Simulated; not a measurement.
# TiSi (model cell, started as wurtzite), mode at q = (0, -0.5, 0) of 21.4i cm⁻¹, pattern of space group no. 62: energy from the parent against largest atomic shift, fitted and tested on a withheld row

System: TiSi (model cell, started as wurtzite), mode at q = (0, -0.5, 0) of 21.4i cm⁻¹, pattern of space group no. 62, 4 Ti and 4 Si in the cell. Cell as run: a = 4.304, b = 4.862, c = 7.455 Å, angles 90.0, 90.0, 90.0°, 8 atoms. From the study “TiSi (model cell, started as wurtzite): following an unstable mode”.

Method: DFT LDA, scalar-relativistic, plane waves, PAW. Settings shared by all rows: cutoff 420 eV, Methfessel-Paxton occupations, smearing width 0.15 eV. How so shallow a well moves with the k mesh was not tested. Each path keeps the symmetry of its pattern, so a lower phase may lie along a pattern not tried. The q mesh stands for a supercell only 8.6 Å across, so branches between the solved wavevectors are rough. The starting cell was built on a prototype and not taken from a measurement, so the phase need not exist.

The table, with one value held back:

```
largest atomic shift (Å)  energy from the parent (meV/atom)
                       0                               0.00
                    0.04                              -0.05
                    0.08                              -0.16
                    0.14                              -0.30
                    0.22                               0.19
                    0.32                               3.51
                    0.45                                  ?
```

**Question.** Fit the rows given and predict the energy from the parent at largest atomic shift = 0.45 Å.

**Law.** Measured from the parent, where it is zero, the energy is expanded in even powers of the amplitude, as for a mode whose two signs are alike. In symbols, E = c2 u² + c4 u⁴ + c6 u⁶, with energy from the parent in meV/atom.

**Fit.** Least squares on 5 rows gives c2 = -29.7172, c4 = 758.162 and c6 = -1300.94.

```
largest atomic shift (Å)  computed     fit  computed − fit
                    0.04     -0.05  -0.046          -0.004
                    0.08     -0.16  -0.159          -0.001
                    0.14     -0.30  -0.301           0.001
                    0.22      0.19   0.190           0.000
                    0.32      3.51   3.510           0.000
```

The quadratic term is negative, so the parent is unstable along this mode; the fit's minimum lies at u = 0.144 Å, 0.302 meV/atom down.

**Prediction.** At largest atomic shift = 0.45 Å the law predicts 14.269 meV/atom. The computed value is 15.06 meV/atom, 0.791 above the prediction (5.5 % of it). The row lies beyond the fitted rows, so this is an extrapolation. The miss is 390 times the rms residual of the fit, 0.002.

So the prediction fails: the law follows the fitted rows but not this one.

Measured cost of this study's runs, whether or not they are used above (LDA, TiSi, cutoff 420 eV), all on 4 threads of Arm Neoverse V1, shared host:

| run | atoms | k-mesh | q-mesh | runs | wall time |
| --- | --- | --- | --- | --- | --- |
| SCF | 4 | 6×6×4 | – | 1 | 1.1 s |
| cell relaxation | 4 | 12×12×6 | – | 1 | 55 s |
| cell relaxation | 4 | 12×12×8 | – | 3 | 6.7 to 9.4 s each |
| DFPT phonons | 4 | 12×12×8 | – | 1 | 47 s |
| DFPT phonons | 4 | 12×12×8 | 2×2×2 | 1 | 3 min |
| SCF | 8 | 8×6×4 | – | 7 | 6.8 to 7 s each |

[Logs are printed without paths, hosts, clocks, repeated set-up lines and the standing remarks that a program may print on its own settings, such as how far it seeks lower states.]

[Hosts, paths, dates, database ids (printed as entryN), source tags and the programs' standing remarks are cut or masked in the printed files.]
